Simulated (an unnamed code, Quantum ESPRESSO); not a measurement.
# BaZrO3 (cubic perovskite): bulk modulus from a few volumes

How stiff is cubic perovskite BaZrO3 under hydrostatic load? Each row scales the relaxed cell evenly and relaxes the atoms. The symmetry of the cell is held, so distortions that would lower it, which this phase may prefer, aren't tested. The phase is followed to these pressures whether or not it stays the stable one.

Calculated with Quantum ESPRESSO 7.5, PBEsol, GBRV 1.5 ultrasoft potentials, cutoff 680 eV, Fermi–Dirac smearing 0.02 eV, k-mesh 7×7×7, no spin polarisation, no spin-orbit coupling.

Reference cell, relaxed at zero pressure with PBEsol (Pm-3m): a = 4.1841 Å, b = 4.1841 Å, c = 4.1841 Å, α = 90.00°, β = 90.00°, γ = 90.00°.

```
atom       x       y       z
  Ba  0.0000  0.0000  0.0000
  Zr  0.5000  0.5000  0.5000
   O  0.5000  0.5000  0.0000
   O  0.5000  0.0000  0.5000
   O  0.0000  0.5000  0.5000
```

```csv
V (Å³/atom),V/V0,P (GPa),E − E0 (meV/atom)
13.7705,0.9400,11.619,31.2
14.0635,0.9600,7.323,13.6
14.3565,0.9800,3.451,3.4
14.9425,1.0200,−3.105,2.6
15.2355,1.0400,−5.886,10.5
```

V0 = 14.6495 Å³ an atom, where the residual pressure P0 is +0.003 GPa. **Question.** Fit the Birch–Murnaghan law and give the pressure and the energy at V = 15.5285 Å³ an atom, a row left out above.

With the Eulerian strain f = ½[(V0/V)^(2/3) − 1] and F = (P − P0)/[3f(1 + 2f)^(5/2)], the third-order law is the line F = B0 + (3/2) B0 (B′ − 4) f.

```
       f  F (GPa)
 0.02106   165.86
 0.01379   165.25
 0.00678   163.90
−0.00656   163.28
−0.01290   162.39
```

A straight line through the 5 rows: the means are 0.004434 for f and 164.14 for F, Σ(Δx)² = 0.0007908 and ΣΔxΔy = 0.07821, so the slope is 0.07821/0.0007908 = 98.898 and the intercept 164.14 − (98.898)(0.004434) = 163.7.

Hence B0 = 163.7 GPa and B′ = 4 + (98.9)/(1.5 × 163.7) = 4.40. For the withheld volume f = −0.01905, F = 161.81 GPa and P = −8.39 GPa, an extrapolation past the fitted rows. The run itself gives −8.38 GPa, so the estimate misses by 0.01 GPa, a rounding's worth.

Integrating the same law gives E − E0 = (9/2) B0 V0 f²[1 + (B′ − 4) f] + P0(V0 − V), with 1 GPa Å³ = 6.2415 meV: 24.2 meV an atom. The run itself gives 23.3 meV, so the estimate misses by 0.9 meV; the fitted rows themselves lie up to 1.0 meV off the law.

The same fit over all rows at other levels or in other programs gives B0 = 163 GPa with PBEsol (unnamed code).

Measured cost of this study's runs, whether or not they are used above (PBEsol, BaZrO3, 5 atoms, k-mesh 7×7×7), on shared hosts:

| program | run | cutoff | hardware | runs | wall time |
| --- | --- | --- | --- | --- | --- |
| unnamed code | cell relaxation | 600 eV | 4 threads of Arm Neoverse V1 | 1 | 4.5 s |
| unnamed code | relaxation of atoms and bands | 600 eV | 4 threads of Arm Neoverse V1 | 7 | 4 to 4.6 s each |

[Logs are printed without paths, hosts, clocks, repeated set-up lines and the standing remarks that a program may print on its own settings, such as how far it seeks lower states.]
